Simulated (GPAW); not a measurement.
# Zr L₃-edge XANES of ZrGa3 (I4/mmm), part 2 of 3

Aim: the near-edge shape at the Zr L₃ edge of ZrGa3 (I4/mmm), and what the core hole does to it.

GPAW 26.7.0; X-ray absorption from dipole matrix elements to empty bands, plane-wave PAW LDA.

So far. Step 2 (The field without a hole): The mesh shows no gap, so the system is treated as a metal and the core electron is put at the Fermi level (neutral cell). Step 3 (Spectrum without a core hole, Zr atom 1): Main maxima below 30 eV (height): 2.6 eV (2.49) and 14.2 eV (0.67). At an L edge the dipole rule selects empty d (and weakly s) states on the absorber, and the strong line at the onset measures the empty part of its d band.

The database entry behind the starting cell is an old determination (1942), so it need not match the best structure at ambient conditions.

**5. Spectrum with XCH, Zr atom 1**

The holes are 5.6 Å apart. In GPAW the data set carries the hole's charge, so charge=0 means a charged cell and charge=-1 a neutral one. The excited electron is kept in the cell, where it fills the lowest empty states and screens the hole. After the field has converged, empty bands are computed with the density fixed and the dipole matrix elements are summed.

Contents of xas.py:

```python
import numpy as np
from ase import Atoms
from ase.parallel import parprint, paropen
from gpaw import GPAW, PW, FermiDirac, Mixer, MixerDif, setup_paths
from gpaw.test import gen
setup_paths.insert(0, '.')
gen('Zr', name='fch2p', xcname='LDA', corehole=(2, 1, 1), write_xml=True)
from gpaw.mpi import world
world.barrier()

atoms = Atoms('Zr4Ga12',
    cell=[[3.971, -3.971, 0],
     [-3.971, -3.971, 0],
     [-3.971, 0, -8.729]],
    scaled_positions=[[0, 0, 0],
     [0.5, 0.5, 0],
     [0.25, 0.25, 0.5],
     [0.75, 0.75, 0.5],
     [0.125, 0.875, 0.75],
     [0.625, 0.375, 0.75],
     [0.375, 0.125, 0.25],
     [0.875, 0.625, 0.25],
     [0.625, 0.875, 0.75],
     [0.125, 0.375, 0.75],
     [0.875, 0.125, 0.25],
     [0.375, 0.625, 0.25],
     [0.75, 0.25, 0.5],
     [0.25, 0.75, 0.5],
     [0, 0.5, 0],
     [0.5, 0, 0]],
    pbc=True)
atoms.calc = calc = GPAW(legacy_gpaw=True, mode=PW(430, force_complex_dtype=True), xc='LDA', setups={0: 'fch2p'},
    kpts={'size': (3, 3, 3), 'gamma': True}, occupations=FermiDirac(0.1),
    charge=-1, mixer=Mixer(0.1, 5, 50), maxiter=150,
    convergence={'density': 0.0001, 'eigenstates': 1e-6}, txt='scf.txt')
energy = atoms.get_potential_energy() + calc.get_reference_energy()
ef = calc.get_fermi_level()
out = dict(energy=energy, fermi=ef, forces=atoms.get_forces().tolist())
parprint(f'all-electron energy {energy:.4f} eV, Fermi level {ef:.4f} eV')
ev = np.array([[calc.get_eigenvalues(k, s) for k in range(len(calc.get_ibz_k_points()))] for s in range(calc.get_number_of_spins())])
out['homo'], out['lumo'], out['counts'] = ev[ev < ef].max(), ev[ev > ef].min(), sorted(set((ev < ef).sum((0, 2)).tolist()))
out['filled'] = (ev[:, 0] < ef).sum(1).tolist()

from ase.units import Ha
from gpaw.xas import dipole_matrix_elements
nb = int(calc.get_number_of_electrons() / 2) + 186
top, nb = nb, nb + 8 + nb // 12
nscf = calc.fixed_density(kpts={'size': (3, 3, 3), 'gamma': True}, nbands=nb,
    convergence={'bands': top, 'eigenstates': 5e-3}, maxiter=60, txt='nscf.txt')
cell = atoms.cell.array
ops = [cell.T @ U.T @ np.linalg.inv(cell.T) for U in nscf.wfs.kd.symmetry.op_scc]
E = np.arange(-6, 34, 0.1)
fwhm = np.interp(E, [4, 25], [1.57, 3.5])
Y, X, zero, highest = 0, 0, 1e9, 1e9
for spin in range(nscf.get_number_of_spins()):
    wfs = nscf.wfs
    mine = wfs.bd.get_slice()  # this rank's bands
    A = dipole_matrix_elements(wfs.setups[0])
    eps = np.zeros((wfs.kd.nibzkpts, nb))
    d = np.zeros((3, A.shape[1], wfs.kd.nibzkpts, nb), complex)
    for kpt in wfs.kpt_u:
        if kpt.s == spin and 0 in kpt.P_ani:
            eps[kpt.k, mine] = kpt.eps_n * Ha
            d[:, :, kpt.k, mine] = (kpt.weight * wfs.nspins / 2) ** 0.5 * np.inner(A, kpt.P_ani[0])
    world.sum(eps)
    world.sum(d)
    T = np.einsum('amkn,bmkn->abkn', d, d.conj()).real
    T = sum(np.einsum('ai,ijkn,bj->abkn', R, T, R) for R in ops) / len(ops)
    empty = eps > ef
    zero, highest = min(zero, eps[empty].min()), min(highest, eps[:, top - 1].min())
    lines = [(eps, T, empty)] if spin == 0 else lines + [(eps, T, empty)]
for eps, T, empty in lines:
    f = np.einsum('aakn->akn', T).reshape(3, -1)
    x = eps.ravel() - zero
    w = np.interp(x, E, fwhm) / 2.35482
    g = np.exp(-0.5 * ((E[:, None] - x) / w) ** 2) / (w * (2 * np.pi) ** 0.5)
    Y = Y + (f * empty.ravel()) @ g.T
    X = X + (f * ~empty.ravel()) @ g.T
out.update(E=E.round(2).tolist(), xas=Y.tolist(), xes=X.tolist(), zero=zero, valid=highest - zero, nk=len(eps), nb=nb)
for i in range(0, len(E), 10):
    parprint(f'{E[i]:7.2f}', *(f'{v:10.3e}' for v in Y[:, i]))
import json
with paropen('out.json', 'w') as f:
    json.dump(out, f)
```

Launch:

```console
OMP_NUM_THREADS=1 mpirun -n 4 gpaw python xas.py
```

Numbers of over 12 decimals in the logs are rounded to 6 here.

What it wrote:

```text
Input parameters:
  charge: -1
  convergence: {density: 0.0001,
                eigenstates: 1e-06}
  kpts: {gamma: True,
         size: (3, 3, 3)}
  maxiter: 150
  mixer: {backend: pulay,
          beta: 0.1,
          method: separate,
          nmaxold: 5,
          weight: 50}
  mode: {ecut: 430.0,
         force_complex_dtype: True,
         name: pw}
  occupations: {fixmagmom: False,
                name: fermi-dirac,
                width: 0.1}
  setups: {0: fch2p}

Initialize ...

[... PAW data sets ...]

Reference energy: -1022591.564690  # eV

Spin-paired calculation

[... convergence settings ...]
Symmetries present (total): 16
  [... symmetry matrices ...]

27 k-points: 3 x 3 x 3 Monkhorst-Pack grid
6 k-points in the irreducible part of the Brillouin zone
       k-points in crystal coordinates                weights
   0:     0.00000000    0.00000000    0.00000000          1/27
   1:     0.00000000    0.00000000    0.33333333          2/27
   2:     0.33333333    0.00000000    0.00000000          8/27
   3:     0.33333333    0.00000000    0.33333333          4/27
   4:     0.33333333    0.33333333    0.00000000          4/27
   5:     0.33333333    0.33333333    0.33333333          8/27

Wave functions: Plane wave expansion
  Cutoff energy: 430.000 eV
  Number of coefficients (min, max): 5558, 5589
  Pulay-stress correction: 0.000000 eV/Ang^3 (de/decut=0.000000)
  Using FFTW library
  Wavefunction extrapolation:
    Improved wavefunction reuse through dual PAW basis

Occupation numbers: Fermi-Dirac:
  width: 0.1000  # eV

Eigensolver
   Davidson(niter=2)

Densities:
  Coarse grid: 48*48*48 grid
  Fine grid: 96*96*96 grid
  Total Charge: 0.000000

Density mixing:
  Method: separate
  Backend: pulay
  Linear mixing parameter: 0.1
  old densities: 5
  Width of damping distribution: 1.1
  Damping of long wavelength oscillations: 50

[... Hamiltonian set-up ...]
Number of atoms: 16
Number of atomic orbitals: 100
Number of bands in calculation: 55
Number of valence electrons: 85
Bands to converge: occupied

... initialized

Initializing position-dependent things.

Density initialized from atomic densities
Creating initial wave functions:
  55 bands from LCAO basis set

                         Zr
                   Ga        Ga
                       Zr

                        Ga
                  Ga        Ga
                   Zr Ga
             Ga        Ga

              Ga Zr
        Ga        Ga
            Ga

Atomic positions and initial magnetic moments

Positions:
   0 Zr     0.000000    0.000000    0.000000    ( 0.0000,  0.0000,  0.0000)
   1 Zr     0.000000   -3.971000    0.000000    ( 0.0000,  0.0000,  0.0000)
   2 Zr    -1.985500   -1.985500   -4.364500    ( 0.0000,  0.0000,  0.0000)
   3 Zr    -1.985500   -5.956500   -4.364500    ( 0.0000,  0.0000,  0.0000)
   4 Ga    -5.956500   -3.971000   -6.546750    ( 0.0000,  0.0000,  0.0000)
   5 Ga    -1.985500   -3.971000   -6.546750    ( 0.0000,  0.0000,  0.0000)
   6 Ga     0.000000   -1.985500   -2.182250    ( 0.0000,  0.0000,  0.0000)
[...]
13 Ga    -3.971000   -3.971000   -4.364500    ( 0.0000,  0.0000,  0.0000)
  14 Ga    -1.985500   -1.985500    0.000000    ( 0.0000,  0.0000,  0.0000)
  15 Ga     1.985500   -1.985500    0.000000    ( 0.0000,  0.0000,  0.0000)

Unit cell:
           periodic     x           y           z      points  spacing
  1. axis:    yes    3.971000   -3.971000    0.000000    48     0.1114
  2. axis:    yes   -3.971000   -3.971000    0.000000    48     0.1114
  3. axis:    yes   -3.971000    0.000000   -8.729000    48     0.1819

  Lengths:   5.615842   5.615842   9.589801
  Angles:   72.974167 107.025833  90.000000

Effective grid spacing dv^(1/3) = 0.1355

iter:   1  -113.999528
iter:   2   -98.067700   +0.00  -0.80
iter:   3   -96.151327   -1.38  -1.05
iter:   4   -96.048928   -1.38  -1.15
iter:   5   -95.614811   -1.56  -1.29
iter:   6   -95.553164   -1.84  -1.51
iter:   7   -95.495004   -1.94  -1.93
iter:   8   -95.425859   -2.86  -1.96
iter:   9   -95.422623   -4.07  -2.63
iter:  10   -95.421502c  -4.02  -2.80
iter:  11   -95.421707c  -4.42  -3.08
iter:  12   -95.421328c  -5.17  -3.25
iter:  13   -95.421439c  -5.79  -3.47
iter:  14   -95.421480c  -6.35c -3.80
iter:  15   -95.421454c  -6.49c -3.90
iter:  16   -95.421468c  -7.33c -4.26c

Converged after 16 iterations.

Dipole moment: (0.000000, -0.000000, -0.000000) |e|*Ang

Energy contributions relative to reference atoms: (reference = -1022591.564690)

Kinetic:       +160.858655
Potential:     -134.181750
External:        +0.000000
XC:            -123.212078
Entropy (-ST):   -0.199826
Local:           +1.213618
SIC:             +0.000000
--------------------------
Free energy:    -95.521381
Extrapolated:   -95.421468

Showing only first 2 kpts
 Kpt  Band  Eigenvalues  Occupancy
  0    40      6.96176    1.99994
  0    41      7.44870    1.99236
  0    42      7.93757    1.32504
  0    43      9.01169    0.00008

  1    40      6.96527    1.99994
  1    41      7.89824    1.48838
  1    42      8.33192    0.07330
[...]
Fermi level: 8.00503

No gap
No difference between direct/indirect transitions

Forces in eV/Ang:
  0 Zr   -0.00000    0.00000    0.00000
  1 Zr    0.00000   -0.00000    0.00000
  2 Zr    0.00000    0.00000    0.00000
  3 Zr    0.00000    0.00000    0.00000
  4 Ga   -0.10448    0.00000   -0.16511
  5 Ga    0.10448    0.00000   -0.16511
  6 Ga   -0.00000    0.10448    0.16511
[...]
13 Ga    0.00000    0.00000    0.08679
 14 Ga    0.00000    0.00000    0.00000
 15 Ga    0.00000   -0.00000    0.00000
Scalar-relativistic atomic LDA calculation for Zr (Zirconium, Z=40)
Core hole in 2p state (2p occupation: 5.0)
750 radial gridpoints.
|------------------------------------------------|
|------------------------------------------------|
[... the atom generator's iteration count ...]

Energy contributions:
-------------------------
Kinetic:    +3608.183840
XC:          -105.876327
Potential:  -7013.161509
-------------------------
Total:      -3510.853996

state      eigenvalue         ekin         rmax
-----------------------------------------------
1s^2.0 :  -659.319864   829.991303        0.024
2s^2.0 :   -94.022295   169.358225        0.136
2p^5.0 :   -84.711298   163.756660        0.109
3s^2.0 :   -16.168244    44.633662        0.403
3p^6.0 :   -13.026087    41.547362        0.394
3d^10.0:    -7.813394    37.134274        0.334
4s^2.0 :    -2.562275    10.019892        1.041
4p^6.0 :    -1.713640     8.160692        1.124
4d^2.0 :    -0.526558     4.297580        1.415
5s^2.0 :    -0.430573     1.604074        2.789
5p^0.0 :    -0.273498     1.088363        3.372
-----------------------------------------------
(units: Bohr and Hartree)

Generating PAW setup
Kinetic energy of the core from tauc = 3590.317645531353
Cutoffs:
rc(s)=2.500
rc(p)=2.520
rc(d)=2.350
rc(vbar)=2.400
rc(comp)=2.370
rc(nct)=2.520

Kinetic energy of the core states: 3527.376594
Charge: 1.0
Core electrons: 27.0
Valence electrons: 12.0
Pseudo-core charge: 0.000503
Shape function alpha=1.780
Pseudo-electron charge 6.353819
state    eigenvalue         norm
--------------------------------
4s(2) :    -2.562275     0.463866
5s(2) :    -0.430573     0.974142
4p(6) :    -1.713640     0.351200
5p(0) :    -0.273498     0.962939
4d(2) :    -0.526558     0.685051
*d    :     0.473442
--------------------------------

Diagonalizing with gridspacing h=0.050

state   all-electron     PAW
-------------------------------
4s:      -2.562275    -2.562766
4p:      -1.713640    -1.714321
4d:      -0.526558    -0.527181
*f:                   -0.033204
-------------------------------
<dir> UserWarning: Initial realspace grid (27,27,48) inconsistent with symmetries.
  warnings.warn(
<dir> UserWarning: Initial realspace grid (27,27,48) inconsistent with symmetries.
  warnings.warn(
<dir> UserWarning: Using symmetrized grid: (48,48,48).

  warnings.warn('Using symmetrized grid: ({},{},{}).\n'.format(*N_c))
<dir> UserWarning: Using symmetrized grid: (48,48,48).

  warnings.warn('Using symmetrized grid: ({},{},{}).\n'.format(*N_c))
<dir> UserWarning: Initial realspace grid (27,27,48) inconsistent with symmetries.
  warnings.warn(
<dir> UserWarning: Using symmetrized grid: (48,48,48).

  warnings.warn('Using symmetrized grid: ({},{},{}).\n'.format(*N_c))
<dir> UserWarning: Initial realspace grid (27,27,48) inconsistent with symmetries.
  warnings.warn(
<dir> UserWarning: Using symmetrized grid: (48,48,48).

  warnings.warn('Using symmetrized grid: ({},{},{}).\n'.format(*N_c))
all-electron energy -1022686.9862 eV, Fermi level 8.0050 eV
[...]
31.00  1.625e-05  1.625e-05  1.657e-05
  32.00  1.509e-05  1.509e-05  1.633e-05
  33.00  1.303e-05  1.303e-05  1.469e-05
```

Wall time 77 s (4 MPI ranks of Intel Xeon Platinum 8375C at 2.90GHz (Ice Lake), shared host); peak memory 0.43 GiB.

The Zr L₃ spectrum, Zr atom 1, excited-electron core hole (neutral cell) (energy from the lowest empty level; intensity scaled to a mean of 1 over the first 20 eV; polarised curves are means over the symmetry-equivalent atoms):

| E (eV) | isotropic | ε ⊥ c | ε ∥ c |
| --- | --- | --- | --- |
| -2.0 | 0.00 | 0.00 | 0.00 |
| -1.5 | 0.01 | 0.01 | 0.01 |
| -1.0 | 0.07 | 0.07 | 0.07 |
| -0.5 | 0.29 | 0.29 | 0.28 |
| 0.0 | 0.77 | 0.80 | 0.72 |
| 0.5 | 1.55 | 1.64 | 1.37 |
| 1.0 | 2.41 | 2.58 | 2.06 |
| 1.5 | 3.10 | 3.29 | 2.70 |
| 2.0 | 3.30 | 3.42 | 3.07 |
| 2.5 | 2.82 | 2.82 | 2.81 |
| 3.0 | 2.11 | 2.03 | 2.28 |
| 3.5 | 1.67 | 1.54 | 1.95 |
| 4.0 | 1.47 | 1.33 | 1.75 |
| 4.5 | 1.34 | 1.23 | 1.55 |
| 5.0 | 1.26 | 1.20 | 1.37 |
| 5.5 | 1.21 | 1.21 | 1.22 |
| 6.0 | 1.14 | 1.18 | 1.07 |
| 6.5 | 1.05 | 1.10 | 0.95 |
| 7.0 | 0.99 | 1.04 | 0.90 |
| 7.5 | 0.93 | 0.96 | 0.86 |
| 8.0 | 0.82 | 0.84 | 0.78 |
| 8.5 | 0.69 | 0.70 | 0.68 |
| 9.0 | 0.59 | 0.58 | 0.61 |
| 9.5 | 0.53 | 0.51 | 0.56 |
| 10.0 | 0.48 | 0.47 | 0.52 |
| 10.5 | 0.45 | 0.44 | 0.46 |
| 11.0 | 0.42 | 0.42 | 0.41 |
| 11.5 | 0.41 | 0.42 | 0.39 |
| 12.0 | 0.43 | 0.45 | 0.40 |
| 12.5 | 0.50 | 0.52 | 0.46 |
| 13.0 | 0.58 | 0.60 | 0.54 |
| 13.5 | 0.63 | 0.64 | 0.60 |
| 14.0 | 0.64 | 0.64 | 0.63 |
| 14.5 | 0.61 | 0.61 | 0.62 |
| 15.0 | 0.58 | 0.57 | 0.59 |
| 15.5 | 0.55 | 0.54 | 0.56 |
| 16.0 | 0.52 | 0.52 | 0.53 |
| 16.5 | 0.51 | 0.51 | 0.51 |
| 17.0 | 0.50 | 0.51 | 0.50 |
| 17.5 | 0.50 | 0.50 | 0.49 |
| 18.0 | 0.49 | 0.50 | 0.49 |
| 18.5 | 0.48 | 0.49 | 0.48 |
| 19.0 | 0.47 | 0.47 | 0.47 |
| 19.5 | 0.46 | 0.46 | 0.46 |
| 20.0 | 0.45 | 0.45 | 0.45 |
| 20.5 | 0.44 | 0.44 | 0.45 |
| 21.0 | 0.43 | 0.43 | 0.44 |
| 21.5 | 0.42 | 0.41 | 0.44 |
| 22.0 | 0.40 | 0.39 | 0.42 |
| 22.5 | 0.38 | 0.37 | 0.40 |
| 23.0 | 0.36 | 0.35 | 0.38 |
| 23.5 | 0.35 | 0.34 | 0.36 |
| 24.0 | 0.34 | 0.34 | 0.35 |
| 24.5 | 0.35 | 0.34 | 0.36 |
| 25.0 | 0.37 | 0.36 | 0.38 |
| 25.5 | 0.40 | 0.39 | 0.43 |
| 26.0 | 0.45 | 0.43 | 0.48 |
| 26.5 | 0.50 | 0.48 | 0.54 |
| 27.0 | 0.56 | 0.54 | 0.60 |
| 27.5 | 0.63 | 0.61 | 0.66 |
| 28.0 | 0.69 | 0.68 | 0.72 |
| 28.5 | 0.75 | 0.75 | 0.77 |
| 29.0 | 0.80 | 0.80 | 0.81 |
| 29.5 | 0.84 | 0.84 | 0.84 |
| 30.0 | 0.86 | 0.87 | 0.86 |
| 30.5 | 0.87 | 0.87 | 0.87 |

Main maxima below 30 eV (height): 1.8 eV (3.31) and 13.8 eV (0.64). 

**6. Reference energy of the cell**

The cell and mesh change for the next run, so it gets a reference energy of its own.

Contents of scf.py:

```python
import numpy as np
from ase import Atoms
from ase.parallel import parprint, paropen
from gpaw import GPAW, PW, FermiDirac, Mixer, MixerDif, setup_paths
from gpaw.test import gen
setup_paths.insert(0, '.')
gen('Zr', name='nch2p', xcname='LDA', corehole=(2, 1, 0), write_xml=True)
from gpaw.mpi import world
world.barrier()

atoms = Atoms('ZrGa3',
    cell=[[0, -3.971, 0],
     [-3.971, 0, 0],
     [1.9855, -1.9855, -4.3645]],
    scaled_positions=[[0, 0, 0],
     [0.25, 0.25, 0.5],
     [0.75, 0.75, 0.5],
     [0.5, 0.5, 0]],
    pbc=True)
atoms.calc = calc = GPAW(legacy_gpaw=True, mode=PW(430, force_complex_dtype=True), xc='LDA', setups={0: 'nch2p'},
    kpts={'size': (5, 5, 5), 'gamma': True}, occupations=FermiDirac(0.1),
    charge=0, mixer=Mixer(0.1, 5, 50), maxiter=150,
    convergence={'density': 0.0001, 'eigenstates': 1e-6}, txt='scf.txt')
energy = atoms.get_potential_energy() + calc.get_reference_energy()
ef = calc.get_fermi_level()
out = dict(energy=energy, fermi=ef, forces=atoms.get_forces().tolist())
parprint(f'all-electron energy {energy:.4f} eV, Fermi level {ef:.4f} eV')
ev = np.array([[calc.get_eigenvalues(k, s) for k in range(len(calc.get_ibz_k_points()))] for s in range(calc.get_number_of_spins())])
out['homo'], out['lumo'], out['counts'] = ev[ev < ef].max(), ev[ev > ef].min(), sorted(set((ev < ef).sum((0, 2)).tolist()))
out['filled'] = (ev[:, 0] < ef).sum(1).tolist()
import json
with paropen('out.json', 'w') as f:
    json.dump(out, f)
```

Launch:

```console
OMP_NUM_THREADS=1 mpirun -n 4 gpaw python scf.py
```

What it wrote:

```text
Input parameters:
  convergence: {density: 0.0001,
                eigenstates: 1e-06}
  kpts: {gamma: True,
         size: (5, 5, 5)}
  maxiter: 150
  mixer: {backend: pulay,
          beta: 0.1,
          method: separate,
          nmaxold: 5,
          weight: 50}
  mode: {ecut: 430.0,
         force_complex_dtype: True,
         name: pw}
  occupations: {fixmagmom: False,
                name: fermi-dirac,
[...]
warnings.warn(
<dir> UserWarning: Using symmetrized grid: (25,25,25).

  warnings.warn('Using symmetrized grid: ({},{},{}).\n'.format(*N_c))
<dir> UserWarning: Using symmetrized grid: (25,25,25).

  warnings.warn('Using symmetrized grid: ({},{},{}).\n'.format(*N_c))
<dir> UserWarning: Using symmetrized grid: (25,25,25).

  warnings.warn('Using symmetrized grid: ({},{},{}).\n'.format(*N_c))
all-electron energy -256231.7682 eV, Fermi level 8.0790 eV
[key lines of the parts left out:]
Converged after 16 iterations.
Dipole moment: (0.000000, 0.000000, -0.000000) |e|*Ang
Free energy:    -21.065939
Fermi level: 8.07896
```

Run time: 6.6 s. Hardware: 4 MPI ranks; peak memory 0.19 GiB; 26 s of CPU time.

**7. Spectrum with XCH, Zr atom 1**

A smaller cell brings the holes closer; here they are 4.0 Å apart.

Changed against the first core-hole run: supercell atoms from 16 to 4; the field's mesh follows (3×3×3 to 5×5×5).

xas.py: that of step 5 with these lines changed.

```diff
@@ -10,25 +10,13 @@
 
-atoms = Atoms('Zr4Ga12',
-    cell=[[3.971, -3.971, 0],
-     [-3.971, -3.971, 0],
-     [-3.971, 0, -8.729]],
+atoms = Atoms('ZrGa3',
+    cell=[[0, -3.971, 0],
+     [-3.971, 0, 0],
+     [1.9855, -1.9855, -4.3645]],
     scaled_positions=[[0, 0, 0],
-     [0.5, 0.5, 0],
      [0.25, 0.25, 0.5],
      [0.75, 0.75, 0.5],
-     [0.125, 0.875, 0.75],
-     [0.625, 0.375, 0.75],
-     [0.375, 0.125, 0.25],
-     [0.875, 0.625, 0.25],
-     [0.625, 0.875, 0.75],
-     [0.125, 0.375, 0.75],
-     [0.875, 0.125, 0.25],
-     [0.375, 0.625, 0.25],
-     [0.75, 0.25, 0.5],
-     [0.25, 0.75, 0.5],
-     [0, 0.5, 0],
-     [0.5, 0, 0]],
+     [0.5, 0.5, 0]],
     pbc=True)
 atoms.calc = calc = GPAW(legacy_gpaw=True, mode=PW(430, force_complex_dtype=True), xc='LDA', setups={0: 'fch2p'},
-    kpts={'size': (3, 3, 3), 'gamma': True}, occupations=FermiDirac(0.1),
+    kpts={'size': (5, 5, 5), 'gamma': True}, occupations=FermiDirac(0.1),
     charge=-1, mixer=Mixer(0.1, 5, 50), maxiter=150,
@@ -45,5 +33,5 @@
 from gpaw.xas import dipole_matrix_elements
-nb = int(calc.get_number_of_electrons() / 2) + 186
+nb = int(calc.get_number_of_electrons() / 2) + 49
 top, nb = nb, nb + 8 + nb // 12
-nscf = calc.fixed_density(kpts={'size': (3, 3, 3), 'gamma': True}, nbands=nb,
+nscf = calc.fixed_density(kpts={'size': (5, 5, 5), 'gamma': True}, nbands=nb,
     convergence={'bands': top, 'eigenstates': 5e-3}, maxiter=60, txt='nscf.txt')
```

Launch:

```console
OMP_NUM_THREADS=1 mpirun -n 4 gpaw python xas.py
```

What it wrote:

```text
Input parameters:
  charge: -1
  convergence: {density: 0.0001,
                eigenstates: 1e-06}
  kpts: {gamma: True,
         size: (5, 5, 5)}
  maxiter: 150
  mixer: {backend: pulay,
          beta: 0.1,
          method: separate,
          nmaxold: 5,
          weight: 50}
  mode: {ecut: 430.0,
         force_complex_dtype: True,
         name: pw}
  occupations: {fixmagmom: False,
[...]
warnings.warn('Using symmetrized grid: ({},{},{}).\n'.format(*N_c))
<dir> UserWarning: Using symmetrized grid: (25,25,25).

  warnings.warn('Using symmetrized grid: ({},{},{}).\n'.format(*N_c))
<dir> UserWarning: Using symmetrized grid: (25,25,25).

  warnings.warn('Using symmetrized grid: ({},{},{}).\n'.format(*N_c))
all-electron energy -253991.6653 eV, Fermi level 8.2701 eV
[...]
32.00  1.385e-05  1.385e-05  1.591e-05
  33.00  1.173e-05  1.173e-05  1.331e-05
[key lines of the parts left out:]
Converged after 14 iterations.
Dipole moment: (-0.000000, -0.000000, -0.000000) |e|*Ang
Free energy:    -32.311917
Fermi level: 8.27011
```

Wall time 10 s (4 MPI ranks); peak memory 0.22 GiB.

These settings depart from the first run's and aren't meant as converged.

The scaled spectrum changes by 20 % r.m.s. A shift of -0.4 eV leaves 7 %. The highest intensity below 24 eV goes from 1.8 eV (3.31) to 1.2 eV (3.16).

| E (eV) | first run | this run |
| --- | --- | --- |
| -2.0 | 0.00 | 0.00 |
| -0.5 | 0.29 | 0.58 |
| 1.0 | 2.41 | 3.10 |
| 2.5 | 2.82 | 2.24 |
| 4.0 | 1.47 | 1.51 |
| 5.5 | 1.21 | 1.02 |
| 7.0 | 0.99 | 1.06 |
| 8.5 | 0.69 | 0.60 |
| 10.0 | 0.48 | 0.46 |
| 11.5 | 0.41 | 0.49 |
| 13.0 | 0.58 | 0.59 |
| 14.5 | 0.61 | 0.59 |
| 16.0 | 0.52 | 0.53 |
| 17.5 | 0.50 | 0.49 |
| 19.0 | 0.47 | 0.47 |
| 20.5 | 0.44 | 0.44 |
| 22.0 | 0.40 | 0.39 |
| 23.5 | 0.35 | 0.34 |
| 25.0 | 0.37 | 0.40 |
| 26.5 | 0.50 | 0.58 |
| 28.0 | 0.69 | 0.76 |
| 29.5 | 0.84 | 0.87 |

(Continued in part 3 of 3.)

[Banner, clock and machine lines of the logs are left out without a mark of their own.]

[Logs are printed without paths, hosts, clocks, repeated set-up lines and the standing remarks that a program may print on its own settings, such as how far it seeks lower states.]

[Hosts, paths, dates, database ids (printed as entryN), source tags and the programs' standing remarks are cut or masked in the printed files.]

[Lists of maxima count a maximum above −3 eV only where it reaches 4 % of the highest in the window and stands out from its surroundings by 2 % of it (1.5 % where it reaches 55 %); shoulders and weaker maxima are passed over, and of the rest the first, up to two pre-edge ones and the few strongest are named.]
